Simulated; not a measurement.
# Photoemission of amorphous Al2O3, part 3 of 3

Wanted: XPS lines and valence band of amorphous Al2O3, from a random start taken through short hot and cool dynamics.

DFT, r2SCAN, plane-wave PAW, default files, scalar-relativistic.

So far. Step 7 (Valence states): The largest force component on a free atom is 0.044 eV/Å, a little over the usual target of 0.03 eV/Å.

### Step 8. Core holes

XPS shifts tell sites apart. Each chosen atom gets a core hole in a self-consistent pass of its own.

Contents of input.yaml:

```yaml
crystal:
  lattice:
    - [6.8943445962, 0.0, 0.0]
    - [0.0, 6.8943445962, 0.0]
    - [0.0, 0.0, 6.8943445962]
  atoms:
    - { symbol: Al_h, position: [0.9326904219, 0.773119771, 0.4103610143] }
    - { symbol: Al_h, position: [0.3181024471, 0.2401700844, 0.1108131019] }
    - { symbol: Al_h, position: [1.1646209263, 0.8694748308, 0.12547088] }
    - { symbol: Al, position: [0.5260092763, 1.1884494525, 0.7056505928] }
    - { symbol: Al, position: [0.8622641283, 0.2904145238, 0.4705635898] }
    - { symbol: Al, position: [0.4021821802, 0.5594894345, 0.901036083] }
    - { symbol: Al, position: [0.749238806, 0.6151224098, 0.1496007039] }
    - { symbol: Al, position: [0.9848031192, 0.5716965144, 0.8123934496] }
    - { symbol: Al, position: [0.4033230758, 0.6228297899, 0.4108718148] }
    - { symbol: Al, position: [0.914889831, 0.2062286222, -0.0987343961] }
    - { symbol: Al, position: [0.632793738, 0.8160835092, 0.7429403928] }
    - { symbol: Al, position: [0.5892959718, 0.0072390048, 0.3742722154] }
    - { symbol: O_h, position: [0.8571009349, 0.0381297723, 0.4142378247] }
    - { symbol: O_h, position: [0.0039939345, 0.3353361532, 0.6861121121] }
    - { symbol: O_h, position: [0.1939860324, 0.7684301093, 0.3713529446] }
    - { symbol: O, position: [0.3830780786, 0.4650580321, 0.2028147388] }
    - { symbol: O, position: [0.9179282286, 0.8039514329, 0.1390383902] }
    - { symbol: O, position: [0.4654887566, 0.5969478704, 0.6550954398] }
    - { symbol: O, position: [0.5861239272, 0.7135672931, -0.0282736658] }
    - { symbol: O, position: [0.8687110403, 0.7375087708, 0.6650248358] }
    - { symbol: O, position: [0.6229818435, 0.7458442674, 0.3465276397] }
    - { symbol: O, position: [0.60189761, 0.2739132985, 0.4796040852] }
    - { symbol: O, position: [0.1859382925, 0.6879441831, -0.0765866491] }
    - { symbol: O, position: [0.8962175639, 0.5019494429, 0.343680727] }
    - { symbol: O, position: [0.7176168916, 1.0706151338, 0.8349632212] }
    - { symbol: O, position: [1.0979197169, 1.1212193689, 0.0511935789] }
    - { symbol: O, position: [0.4114382963, 0.0251404373, 0.1904374019] }
    - { symbol: O, position: [0.4669715386, 0.963636671, 0.6068683892] }
    - { symbol: O, position: [0.3863766356, 0.3055645539, -0.1254065827] }
    - { symbol: O, position: [0.8357816581, 0.4381791083, -0.0221630084] }
kpoints:
  mp_grid: { grid: [2, 2, 2] }
scf:
  occupations: { method: fermi_dirac, width: 0.03 }
  n_extra_bands: 23
hamiltonian:
  xc: r2scan
  pseudopotentials: { kind: paw }
output:
  forces: true
  core_levels:
    shells: { Al_h: "2p", O_h: "1s" }
    counted_from: conduction_bottom
    add_spin: false
```

Command:

```console
$ dft run input.yaml --threads 3 --pin off --max-ram 8192MiB --backend cpu --events-out ev --progress --plain --runs-dir out
```

Run time: 2.2 min. Hardware: 3 threads of Intel Xeon at 2.80GHz (Skylake/Cascade Lake), shared host; peak memory 1.6 GiB.

Each level is the free energy with the hole less that without it. The electron stays in the lowest empty state, so these are excitation energies, not binding energies. The hole's nearest image is 6.9 Å away, and the holes carry no spin, so absolute levels are rough.

| atom | region | shell | level (eV) | shift (eV) | potential at nucleus, shift (V) | j lines (eV) | doubts |
| --- | --- | --- | --- | --- | --- | --- | --- |
| Al1 | - | 2p | 77.87 | +0.08 | -0.48 | 78.15 / 77.74 | - |
| Al2 | - | 2p | 77.29 | -0.51 | -1.16 | 77.56 / 77.15 | - |
| Al3 | - | 2p | 77.80 | +0.00 | +0.00 | 78.08 / 77.66 | - |
| O13 | - | 1s | 532.68 | -0.25 | +0.08 | - | - |
| O14 | - | 1s | 533.45 | +0.51 | +0.96 | - | - |
| O15 | - | 1s | 532.93 | +0.00 | +0.00 | - | - |

Levels of p, d and f shells are means over their two j lines, weighted by degeneracy; the splitting comes from the atom's own solve. Shifts count from the last listed atom of each element. With the electron kept in the cell, its attraction to the hole differs by site and enters these shifts. A higher potential at the nucleus binds core electrons more tightly, so that column is a rough initial-state shift.

The intensity has structure finer than the step of the table below, so its rows give means over 0.2 eV, whole bins alone (the curve runs from 75.7 to 79.7 eV). Peaks (eV: height): 77.16: 44.9, 77.68: 100.

The Al 2p lines of the listed atoms alone (other atoms of the cell aren't counted), as Gaussians 0.3 eV wide, no depth weighting. Intensity against Al 2p level; means over each step:

| Al 2p level (eV) | intensity (%) |
| --- | --- |
| 76.4 | 0 |
| 76.6 | 0.0152 |
| 76.8 | 1.78 |
| 77.0 | 23.0 |
| 77.2 | 39.0 |
| 77.4 | 28.2 |
| 77.6 | 82.2 |
| 77.8 | 70.5 |
| 78.0 | 38.4 |
| 78.2 | 33.0 |
| 78.4 | 5.66 |
| 78.6 | 0.129 |
| 78.8 | 3.3e-4 |

The O 1s lines of the listed atoms alone (other atoms of the cell aren't counted), as Gaussians 0.8 eV wide, no depth weighting. Table of intensity by O 1s level; read off at these points:

O 1s level (eV), intensity (%) and a bar:
```
    531.2          0 
    531.3          0 
    531.4          0 
    531.5          0 
    531.6          0 
    531.7          1 
    531.8          2 #
    531.9          4 #
    532.0          8 ##
    532.1         13 ####
    532.2         22 #######
    532.3         34 ##########
    532.4         48 ###############
    532.5         64 ###################
    532.6         78 ########################
    532.7         90 ###########################
    532.8         97 #############################
    532.9        100 ##############################
    533.0         98 #############################
    533.1         94 ############################
    533.2         87 ##########################
    533.3         80 ########################
    533.4         72 #####################
    533.5         62 ###################
    533.6         52 ################
    533.7         41 ############
    533.8         30 #########
    533.9         21 ######
    534.0         13 ####
    534.1          8 ##
    534.2          4 #
    534.3          2 #
    534.4          1 
    534.5          0 
    534.6          0 
    534.7          0 
    534.8          0 
    534.9          0
```

At this level the gap is 3.84 eV on the k-mesh of the self-consistent run, which can miss the band edges.

### Step 9. Outcome

| Property | Result |
| --- | --- |
| strongest listed peak within 13 eV of the zero, at 1486.7 eV | 4.8 eV binding, led by O 2p |
| strongest listed peak within 13 eV of the zero, at 21.2 eV | 2.1 eV binding, mostly O 2p |
| spread of the Al level over the listed sites | 0.59 eV |
| spread of the O level over the listed sites | 0.77 eV |

What this shows: Over the listed sites the core levels spread as follows: Al 0.59 eV and O 0.77 eV. Among the sites run, the most bound Al 2p level is that of Al1, bonded to 6 O; the least bound, 0.59 eV shallower, that of Al2, bonded to 4 O. That is the order that electronegative neighbours give as a rule, though screening of the hole enters too. Among the sites run, the most bound O 1s level is that of O14, bonded to 3 Al; the least bound, 0.77 eV shallower, that of O13, bonded to 3 Al. These are excitation energies with the electron kept in the cell, so its attraction to the hole, which differs by site, enters the order. At 21.2 eV the valence spectrum has its highest listed peak within 10.8 eV at 2.1 eV (O 2p). At 1486.7 eV the valence spectrum has its highest listed peaks within 13 eV at 2.4 eV (O 2p), 3.1 eV (O 2p), 4.8 eV (mixed, O 2p leading) and 6.0 eV (mixed, Al 3s leading), and the deeper O 2s line at 18.6 eV is higher still. The shell named is the one with most of the intensity, cross sections included, not always the one with most states there. The spectra rest on a 2×2×2 mesh, so closely spaced maxima can be ripples of the mesh. The dynamics last under a picosecond in a cell of a few dozen atoms, so the model holds more coordination defects than a real glass, and only a few sites got holes.

[Logs are printed without paths, hosts, clocks, repeated set-up lines and the standing remarks that a program may print on its own settings, such as how far it seeks lower states.]

[Hosts, paths, dates, database ids (printed as entryN), source tags and the programs' standing remarks are cut or masked in the printed files.]

[Maps of the electrostatic potential energy from the program leave out the sawtooth potential of an applied field or a dipole correction, so their vacuum need not be flat; work functions include it.]
